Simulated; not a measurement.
# Bi2Te3 quintuple layer monolayer in a perpendicular field, part 3 of 3

Aim: how the Bi2Te3 quintuple layer monolayer screens a field along its normal, and what the field does to its bands. A positive field points along +c.

Plane-wave DFT, PBE-D3(BJ), built-in PAW (the session's first sound run).

So far, gap along the path (eV): 1.05 in steps 3, 5, 6, 7 and 8.

## 9. Response, atoms held

This step: plane-wave DFT, PBE-D3(BJ), built-in PAW; response to a field along the normal, atoms held.

The dipoles give the slope, and the difference of two potentials shows where the field is screened.

This step gave:

```
equivalent conductor thickness p/(ε₀AE) : 9.960 Å
distance between the outer atoms        : 7.569 Å
```

The dipole of the cell by applied field:

```csv
applied field (V/Å),dipole of the cell (e·Å)
-0.200,-0.181
-0.100,-0.0904
0.000,-1.5e-6
0.100,0.0904
0.200,0.181
0.350,0.316
```

Local field over the applied field, running mean. From the potentials at -0.1 and 0.1 V/Å; running mean over 2.5 Å. The local field over applied field by z:

```csv
z (Å),local field over applied field
5,0.993
6,0.949
7,0.756
8,0.418
9,0.115
10,0.0177
11,0.0220
12,0.0273
13,0.0224
14,0.0285
15,0.0171
16,0.0360
17,0.228
18,0.571
19,0.866
20,0.977
21,0.997
```

Electrons, planar mean, per unit field. Induced electron density against z:

z (Å), induced electron density (e/Å³ per V/Å) and a bar from the least value:
```
      4.5    0.00001 ###############
      5.0    0.00003 ###############
      5.5    0.00009 ###############
      6.0    0.00025 ################
      6.5    0.00064 ##################
      7.0    0.00149 ######################
      7.5    0.00277 ############################
      8.0    0.00311 ##############################
      8.5    0.00157 ######################
      9.0    0.00086 ###################
      9.5    0.00045 #################
     10.0   -0.00003 ##############
     10.5   -0.00064 ###########
     11.0   -0.00017 ##############
     11.5    0.00014 ###############
     12.0    0.00026 ################
     12.5    0.00021 ################
     13.0   -0.00018 ##############
     13.5   -0.00025 #############
     14.0   -0.00018 ##############
     14.5    0.00010 ###############
     15.0    0.00062 ##################
     15.5    0.00016 ###############
     16.0   -0.00045 ############
     16.5   -0.00073 ###########
     17.0   -0.00145 #######
     17.5   -0.00296 
     18.0   -0.00293 
     18.5   -0.00165 ######
     19.0   -0.00073 ###########
     19.5   -0.00029 #############
     20.0   -0.00011 ##############
     20.5   -0.00004 ##############
     21.0   -0.00001 ###############
```

The smaller of the gaps on the path and on the k-mesh, counted as 0 under 0.03 eV. Table of gap by applied field:

```csv
applied field (V/Å),gap (eV)
-0.200,1.05
-0.100,1.05
0.000,1.05
0.100,1.05
0.200,1.05
0.350,1.05
```

By hand: between -0.1 and 0.1 V/Å the dipole changes by 0.1807 e·Å, a slope of 0.9035 e·Å²/V. A perfect conductor of thickness t has p = ε₀AEt, so t = 180.95 × 0.9035 / 16.415 = 9.96 Å (e/ε₀ = 180.95 V·Å, A in Å²).

The induced dipole is that of a conductor 9.96 Å thick.

## 10. With spin-orbit coupling

This step: plane-wave DFT, PBE, fully relativistic PAW with spin-orbit coupling.

Heavy atoms split their bands by spin-orbit coupling, so this run uses fully relativistic files and two-component states.

input.yaml

```yaml
crystal:
  lattice:
    - [4.3536204434, 0.0, 0.0]
    - [-2.1768102217, 3.7703459024, 0.0]
    - [0.0, 0.0, 25.5685411696]
  atoms:
    - { symbol: Te, position: [0.3333333333, 0.6666666667, 0.3519950528] }
    - { symbol: Bi, position: [0.6666666667, 0.3333333333, 0.4199570295] }
    - { symbol: Te, position: [0.0, 0.0, 0.5] }
    - { symbol: Bi, position: [0.3333333333, 0.6666666667, 0.5800429705] }
    - { symbol: Te, position: [0.6666666667, 0.3333333333, 0.6480049472] }
kpoints:
  mp_grid: { grid: [12, 12, 1] }
  band_path:
    path: [[0, 0, 0], [0.5, 0, 0], [0.33333333, 0.33333333, 0], [0, 0, 0]]
    npoints: 16
hamiltonian:
  xc: pbe
  pseudopotentials: { kind: paw_fr }
magnetization:
  noncollinear: true
  spin_orbit: true
scf:
  occupations: { method: fermi_dirac, width: 0.02585 }
  convergence: { dr2_threshold: 1.0e-09 }
efield:
  axis: 3
  dipole_correction: true
  ramp_position: 0.97
  ramp_width: 0.06
  amplitude: 0
output:
  write_potential: true
  write_density: true
  volumetric_format: npy
```

Started as:

```console
$ dft run input.yaml --threads 4 --pin off --max-ram 6144MiB --backend cpu --events-out ev --progress --plain --runs-dir out
```

Numbers of over 12 decimals in the logs are rounded to 6 here.

What it wrote:

```text
[...]
non-collinear run that drives no moment, with spin-orbit: no starting moment large enough to seed its density (crystal.atoms[].spin), no starting occupations that ask for one, no magnetisation constraint and no magnetic field, so the semilocal B_xc is pinned to zero
Crystal: 5 atoms, lattice volume = 419.699 Å³
Basis set: ecut = 420 eV, 8275 PW (Γ)
Bands: 94, of which v1, the nominal top of the filled ones, is band 78 counted from 1 (77 counted from 0)
Symmetry: 6 space group operations + 6 with time reversal
k-points: 19 of 144 (time reversal used)
Projection manifold: j_resolved (fully-relativistic pseudo-atomic orbitals)
[...]
SCF iter   1: F=—  HF=-45825.836749 eV  |F-HF|=—  |Δ(HF+E_count)|=         —  Δρ=1.07e-2  dr2=1.00e0  dr2_m=0.00e0 (ungated)  ethr=1.33e-3  |M|=0.00e0 ∫|m|=0.00e0 μB  |m|>n=0.0e0 m-floor=0.0e0 τ_xc=0.0e0  β_m=0.30  p=0.000 e·Å  D=1.09e-13 V/Å  ΔV_dip=-0.00 eV  dr2_dipole=4.90e-11  V_vac-E_F(+/−)=5.33/5.33 eV  ⟨swp⟩=5.0  Hψ=11062  notcnv=0  defer=1
[...]
spin=Noncollinear: Resta preconditioning applied to the charge; magnetization (m_x, m_y, m_z) channels mix plain (no charge-response kernel on spin).
SCF iter   2: F=—  HF=-45825.667414 eV  |F-HF|=—  |Δ(HF+E_count)|=   1.69e-1  Δρ=6.64e-3  dr2=2.99e-1  dr2_m=0.00e0 (ungated)  ethr=1.28e-3  |M|=0.00e0 ∫|m|=0.00e0 μB  |m|>n=0.0e0 m-floor=0.0e0 τ_xc=0.0e0  β_m=0.43  p=0.000 e·Å  D=9.11e-7 V/Å  ΔV_dip=-0.00 eV  dr2_dipole=2.42e-10  V_vac-E_F(+/−)=5.39/5.39 eV  ⟨swp⟩=2.8  Hψ=2228  notcnv=0  defer=36
[...]
SCF iter  12: F=-45825.632086 eV  HF=-45825.632086 eV  |F-HF|=1.60e-10  |Δ(HF+E_count)|=   1.46e-9  Δρ=1.91e-7  dr2=4.60e-10  dr2_m=0.00e0 (ungated)  ethr=1.28e-12  |M|=0.00e0 ∫|m|=0.00e0 μB  |m|>n=0.0e0 m-floor=0.0e0 τ_xc=0.0e0  p=0.000 e·Å  D=1.36e-7 V/Å  ΔV_dip=-0.00 eV  dr2_dipole=2.80e-13  V_vac-E_F(+/−)=5.06/5.06 eV  ⟨swp⟩=11.6  Hψ=7730  notcnv=0
SCF 1 converged in 12 iterations: F = -45825.632086 eV  dr2 = 4.60e-10
[...]
SCF converged after 12 iterations
Magnetization: |M| = 0.0000 μB,  M = (+0.0000, +0.0000, +0.0000) μB
Absolute magnetization: 0.0000 μB (∫|m|)
  site 0: m = (+0.0000, +0.0000, +0.0000) μB, |m| = 0.0000 μB  (R = 1.26 Å)
  site 1: m = (+0.0000, +0.0000, +0.0000) μB, |m| = 0.0000 μB  (R = 1.26 Å)
  site 2: m = (+0.0000, +0.0000, +0.0000) μB, |m| = 0.0000 μB  (R = 1.34 Å)
  site 3: m = (+0.0000, +0.0000, +0.0000) μB, |m| = 0.0000 μB  (R = 1.26 Å)
  site 4: m = (+0.0000, +0.0000, +0.0000) μB, |m| = 0.0000 μB  (R = 1.26 Å)
Free energy (F): -45825.632086 eV
[...]
Internal energy: -45825.631950 eV  (E = F + TS)
E sigma→0 (E₀):  -45825.632018 eV
Entropy (-TS):   -0.000137 eV (-0.027 meV/atom)
Fermi energy:    0.581251 eV
Dipole field:    D = -0.000000 V/Å  (p = -0.000001 e·Å, saw-weighted, corrected)
Work function:   Φ+ = 5.0612 eV   Φ− = 5.0612 eV
[...]
--- Band table (eV; the first three rows and the last of 19) ---
  k-point 0: bands = [... 74 lower, 0.1345, 0.1345, 0.3098, 0.3098, 0.6698, 0.6698, 1.6265, 1.6265, ... 12 higher]
  k-point 1: bands = [... 74 lower, 0.2134, 0.2134, 0.4199, 0.4199, 1.0130, 1.0130, 1.5807, 1.5807, ... 12 higher]
  k-point 2: bands = [... 74 lower, 0.1125, 0.1125, 0.4193, 0.4193, 1.3144, 1.3144, 1.9539, 1.9539, ... 12 higher]
  k-point 18: bands = [... 74 lower, -0.1392, -0.1392, -0.1221, -0.1221, 1.9827, 1.9827, 2.4901, 2.4901, ... 12 higher]
```

Wall time 91 s (4 threads of Intel Xeon 6975P-C (Granite Rapids), shared host); peak memory 3.6 GiB; 6 min of CPU time.

This step gave:

```yaml
energy_at_zero_smearing: -45825.6320 eV
dipole_along_the_normal: -8.23e-7 e·Å
gap_along_the_path: 0.2447 eV
smallest_direct_gap_along_the_path: 0.3601 eV
ionisation_energy_upper_face: 5.217 eV
electron_affinity_upper_face: 4.973 eV
gap_the_smaller_of_path_and_mesh: 0.2447 eV
```

The electronic bands at the labelled points (eV, zero at the Fermi level of the run, which the smearing sets inside the gap):

```csv
point,band 75,band 76,band 77,band 78,band 79,band 80,band 81,band 82
Γ,-0.45,-0.45,-0.27,-0.27,0.09,0.09,1.05,1.05
halfway,-0.64,-0.64,-0.25,-0.25,0.87,0.87,1.82,1.82
M,-0.89,-0.89,-0.60,-0.60,0.92,0.92,2.03,2.03
halfway,-0.89,-0.89,-0.58,-0.58,1.32,1.32,1.85,1.85
K,-0.72,-0.72,-0.70,-0.70,1.40,1.40,1.91,1.91
halfway,-0.53,-0.53,-0.40,-0.40,1.25,1.25,1.54,1.54
Γ,-0.45,-0.45,-0.27,-0.27,0.09,0.09,1.05,1.05
```

The gap is 0.24 eV, with the valence edge 5.22 eV and the conduction edge 4.97 eV under the upper vacuum level.

## 11. With spin-orbit coupling, field 0.1 V/Å

The same in a field along the normal.

Changes to input.yaml since step 10:

```diff
@@ -13,5 +13,3 @@
   mp_grid: { grid: [12, 12, 1] }
-  band_path:
-    path: [[0, 0, 0], [0.5, 0, 0], [0.33333333, 0.33333333, 0], [0, 0, 0]]
-    npoints: 16
+  band_path: { path: [[0, 0, 0], [0.12, 0, 0]], npoints: 24 }
 hamiltonian:
@@ -30,3 +28,3 @@
   ramp_width: 0.06
-  amplitude: 0
+  amplitude: 0.1
 output:
```

What it wrote:

```text
[...]
Crystal: 5 atoms, lattice volume = 419.699 Å³
Basis set: ecut = 420 eV, 8275 PW (Γ)
Bands: 94, of which v1, the nominal top of the filled ones, is band 78 counted from 1 (77 counted from 0)
Symmetry: 6 space group operations + 6 with time reversal
k-points: 19 of 144 (time reversal used)
[...]
k-point 0: bands = [... 74 lower, 0.1343, 0.1343, 0.3093, 0.3093, 0.6693, 0.6693, 1.6260, 1.6260, ... 12 higher]
  k-point 1: bands = [... 74 lower, 0.2127, 0.2129, 0.4167, 0.4223, 1.0091, 1.0158, 1.5784, 1.5820, ... 12 higher]
  k-point 2: bands = [... 74 lower, 0.1118, 0.1122, 0.4179, 0.4197, 1.3123, 1.3154, 1.9533, 1.9534, ... 12 higher]
  k-point 18: bands = [... 74 lower, -0.1400, -0.1394, -0.1237, -0.1216, 1.9771, 1.9873, 2.4818, 2.4973, ... 12 higher]
[key lines of the parts left out:]
SCF converged after 12 iterations
Magnetization: |M| = 0.0000 μB,  M = (+0.0000, +0.0000, +0.0000) μB
Free energy (F): -45825.636628 eV
Fermi energy:    0.580816 eV
Dipole field:    D = 0.039167 V/Å  (p = 0.090844 e·Å, saw-weighted, corrected)
```

It took 72 s on 4 threads; peak memory 3.6 GiB; 4.7 min of CPU time.

This step gave:

| Quantity | Value |
| --- | --- |
| energy at zero smearing | -45825.6366 eV |
| dipole along the normal | 0.09084 e·Å |
| gap along the path | 0.2467 eV |
| gap, the smaller of path and mesh | 0.2467 eV |

The dipole is 0.0908 e·Å, and the gap 0.247 eV.

## 12. A changed input: efield.amplitude = 0.02

This step: plane-wave DFT, PBE-D3(BJ), built-in PAW.

A run with a changed input: it repeats the earlier run at 0.1 V/Å with efield.amplitude from 0.1 to 0.02.

input.yaml, the sections that differ from step 11:

```yaml
kpoints:
  mp_grid: { grid: [12, 12, 1] }
  band_path:
    path: [[0, 0, 0], [0.5, 0, 0], [0.33333333, 0.33333333, 0], [0, 0, 0]]
    npoints: 16
hamiltonian:
  xc: pbe
  dispersion: d3bj
scf:
  occupations: { method: fermi_dirac, width: 0.02585 }
  convergence: { dr2_threshold: 1.0e-10 }
efield:
  axis: 3
  dipole_correction: true
  ramp_position: 0.97
  ramp_width: 0.06
  amplitude: 0.02
# crystal, output: as in step 11
# magnetization: removed
```

What it wrote:

```text
[...]
Crystal: 5 atoms, lattice volume = 419.699 Å³
Basis set: ecut = 420 eV, 8275 PW (Γ)
Bands: 47, of which v1, the nominal top of the filled ones, is band 39 counted from 1 (38 counted from 0)
Symmetry: 6 space group operations
k-points: 19 of 144 (time reversal used)
[...]
SCF iter  16: F=-45735.891743 eV  HF=-45735.891743 eV  |F-HF|=1.46e-11  |Δ(HF+E_count)|=  1.46e-11  Δρ=1.33e-8  dr2=4.26e-12  ethr=1.00e-12  p=0.018 e·Å  D=7.79e-3 V/Å  ΔV_dip=-0.20 eV  dr2_dipole=1.77e-12  V_vac-E_F(+/−)=4.94/4.68 eV  ⟨swp⟩=11.5  Hψ=2067  notcnv=0
SCF 1 converged in 16 iterations: F = -45735.891743 eV  dr2 = 4.26e-12
[...]
SCF converged after 16 iterations
Free energy (F): -45735.891743 eV
[...]
Internal energy: -45735.891743 eV  (E = F + TS)
E sigma→0 (E₀):  -45735.891743 eV
Fermi energy:    0.862031 eV
Dipole field:    D = 0.007790 V/Å  (p = 0.018068 e·Å, saw-weighted, corrected)
Work function:   not extracted (applied field tilts the vacuum); planar V_es + V_field profile in the machine report
[...]
--- Band table (eV; the first three rows and the last of 19) ---
  k-point 0: bands = [... 35 lower, -0.5173, -0.1399, 0.0130, 0.0130, 1.3557, 1.9116, 1.9116, 2.7386, ... 4 higher]
  k-point 1: bands = [... 35 lower, -0.5700, -0.0700, 0.0514, 0.2819, 1.5797, 2.0057, 2.0227, 2.7123, ... 4 higher]
  k-point 2: bands = [... 35 lower, -0.8656, -0.0726, 0.0559, 0.2611, 1.7986, 2.2601, 2.3424, 3.1045, ... 4 higher]
  k-point 18: bands = [... 35 lower, -1.9957, -0.8671, -0.1514, -0.1511, 2.2144, 2.8844, 2.8853, 4.1694, ... 4 higher]
```

It took 12 s on 4 threads; peak memory 1.1 GiB; 47 s of CPU time.

This step gave:

```yaml
gap_on_the_k_mesh: 1.069 eV
dipole_along_the_normal: 0.01807 e·Å
gap_along_the_path: 1.055 eV
smallest_direct_gap_along_the_path: 1.296 eV
gap_the_smaller_of_path_and_mesh: 1.055 eV
```

The electronic bands at the labelled points (eV, zero at the Fermi level of the run, which the smearing sets inside the gap):

```csv
point,band 36,band 37,band 38,band 39,band 40,band 41,band 42,band 43
Γ,-1.38,-1.00,-0.85,-0.85,0.49,1.05,1.05,1.88
halfway,-1.85,-1.48,-0.88,-0.68,0.96,1.59,1.85,2.53
M,-2.35,-1.65,-1.21,-1.09,0.98,1.66,1.70,2.79
halfway,-2.65,-1.54,-1.20,-0.93,1.42,1.60,1.90,3.07
K,-2.86,-1.73,-1.01,-1.01,1.35,2.02,2.02,3.31
halfway,-2.00,-1.24,-0.89,-0.73,1.24,1.69,1.70,2.50
Γ,-1.38,-1.00,-0.85,-0.85,0.49,1.05,1.05,1.88
```

```csv
quantity,this run,earlier run,difference
dipole along the normal (e·Å),0.01807,0.09036,-0.072
gap along the path (eV),1.055,1.054,3.6e-4
smallest direct gap along the path (eV),1.296,1.296,2.8e-4
gap on the k-mesh (eV),1.069,1.069,1.3e-4
```

The applied field differs, and the slope found earlier predicts a dipole of 0.0181 e·Å; this run gives 0.0181 e·Å, in line with it.

## 13. The same run with other settings: crystal.symmetry = {"detect": false}

Another changed input: it repeats the earlier run at 0.1 V/Å with crystal.symmetry to detect: false.

Changes to input.yaml since step 12:

```diff
@@ -11,2 +11,3 @@
     - { symbol: Te, position: [0.6666666667, 0.3333333333, 0.6480049472] }
+  symmetry: { detect: false }
 kpoints:
@@ -27,3 +28,3 @@
   ramp_width: 0.06
-  amplitude: 0.02
+  amplitude: 0.1
 output:
```

What it wrote:

```text
[...]
Crystal: 5 atoms, lattice volume = 419.699 Å³
Basis set: ecut = 420 eV, 8275 PW (Γ)
Bands: 47, of which v1, the nominal top of the filled ones, is band 39 counted from 1 (38 counted from 0)
Symmetry: 1 space group operations
k-points: 74 of 144 (time reversal used)
[...]
SCF iter  16: F=-45735.896080 eV  HF=-45735.896080 eV  |F-HF|=2.18e-11  |Δ(HF+E_count)|=  1.46e-11  Δρ=3.10e-8  dr2=1.43e-11  ethr=1.00e-12  p=0.090 e·Å  D=3.90e-2 V/Å  ΔV_dip=-1.00 eV  dr2_dipole=4.87e-12  V_vac-E_F(+/−)=5.45/4.11 eV  ⟨swp⟩=11.9  Hψ=7850  notcnv=0
SCF 1 converged in 16 iterations: F = -45735.896080 eV  dr2 = 1.43e-11
[...]
SCF converged after 16 iterations
Free energy (F): -45735.896080 eV
[...]
Internal energy: -45735.896080 eV  (E = F + TS)
E sigma→0 (E₀):  -45735.896080 eV
Fermi energy:    0.861631 eV
Dipole field:    D = 0.038956 V/Å  (p = 0.090354 e·Å, saw-weighted, corrected)
Work function:   not extracted (applied field tilts the vacuum); planar V_es + V_field profile in the machine report
[...]
--- Band table (eV; the first three rows and the last of 74) ---
  k-point 0: bands = [... 35 lower, -0.5184, -0.1397, 0.0126, 0.0126, 1.3552, 1.9111, 1.9111, 2.7381, ... 4 higher]
  k-point 1: bands = [... 35 lower, -0.5705, -0.0706, 0.0509, 0.2816, 1.5791, 2.0051, 2.0222, 2.7117, ... 4 higher]
  k-point 2: bands = [... 35 lower, -0.8660, -0.0732, 0.0554, 0.2607, 1.7979, 2.2596, 2.3418, 3.1040, ... 4 higher]
  k-point 73: bands = [... 35 lower, -1.4894, -0.7853, -0.3516, -0.2312, 1.8382, 2.5196, 2.5621, 3.6536, ... 4 higher]
```

Wall time 33 s (4 threads); peak memory 1.8 GiB; 2.2 min of CPU time.

This step gave:

```
dipole along the normal           : 0.09035 e·Å
gap along the path                : 1.054 eV
gap, the smaller of path and mesh : 1.054 eV
```

Electronic bands along the path, in eV, zero at the Fermi level of the run, which the smearing sets inside the gap:

```csv
point,band 36,band 37,band 38,band 39,band 40,band 41,band 42,band 43
Γ,-1.38,-1.00,-0.85,-0.85,0.49,1.05,1.05,1.88
halfway,-1.85,-1.48,-0.88,-0.68,0.96,1.59,1.85,2.53
M,-2.35,-1.65,-1.21,-1.09,0.98,1.66,1.70,2.79
halfway,-2.65,-1.54,-1.20,-0.93,1.42,1.60,1.90,3.07
K,-2.85,-1.73,-1.01,-1.01,1.35,2.02,2.02,3.31
halfway,-2.00,-1.24,-0.89,-0.73,1.24,1.69,1.70,2.50
Γ,-1.38,-1.00,-0.85,-0.85,0.49,1.05,1.05,1.88
```

```csv
quantity,this run,earlier run,difference
dipole along the normal (e·Å),0.09035,0.09036,-1.7e-6
gap along the path (eV),1.054,1.054,0
smallest direct gap along the path (eV),1.296,1.296,1.0e-6
gap on the k-mesh (eV),1.069,1.069,-2.3e-7
```

Nothing in the table moves by 0.01 in its unit (for the dipole 0.5 % and 5e-5 e·Å).

## 14. Outcome

| Quantity | Value |
| --- | --- |
| gap without field | 1.05 eV |
| ionisation energy, upper face | 5.38 eV |
| electron affinity, upper face | 4.32 eV |
| equivalent conductor thickness, atoms held | 9.96 Å |

**Reading.** The induced dipole equals that of a perfect conductor 9.96 Å thick, while the outer atoms lie 7.57 Å apart; an out-of-plane ε follows only once a thickness t is chosen, by 1 − 1/ε = 9.96 Å / t. The gap stays within 0.01 eV of 1.05 eV over the fields run, up to 0.35 V/Å in size. Semilocal functionals give gaps that are too small, and excitons are not included. The field series itself is without spin-orbit coupling.

[Logs are printed without paths, hosts, clocks, repeated set-up lines and the standing remarks that a program may print on its own settings, such as how far it seeks lower states.]

[Hosts, paths, dates, database ids (printed as entryN), source tags and the programs' standing remarks are cut or masked in the printed files.]

[Maps of the electrostatic potential energy from the program leave out the sawtooth potential of an applied field or a dipole correction, so their vacuum need not be flat; planar profiles and work functions include it.]
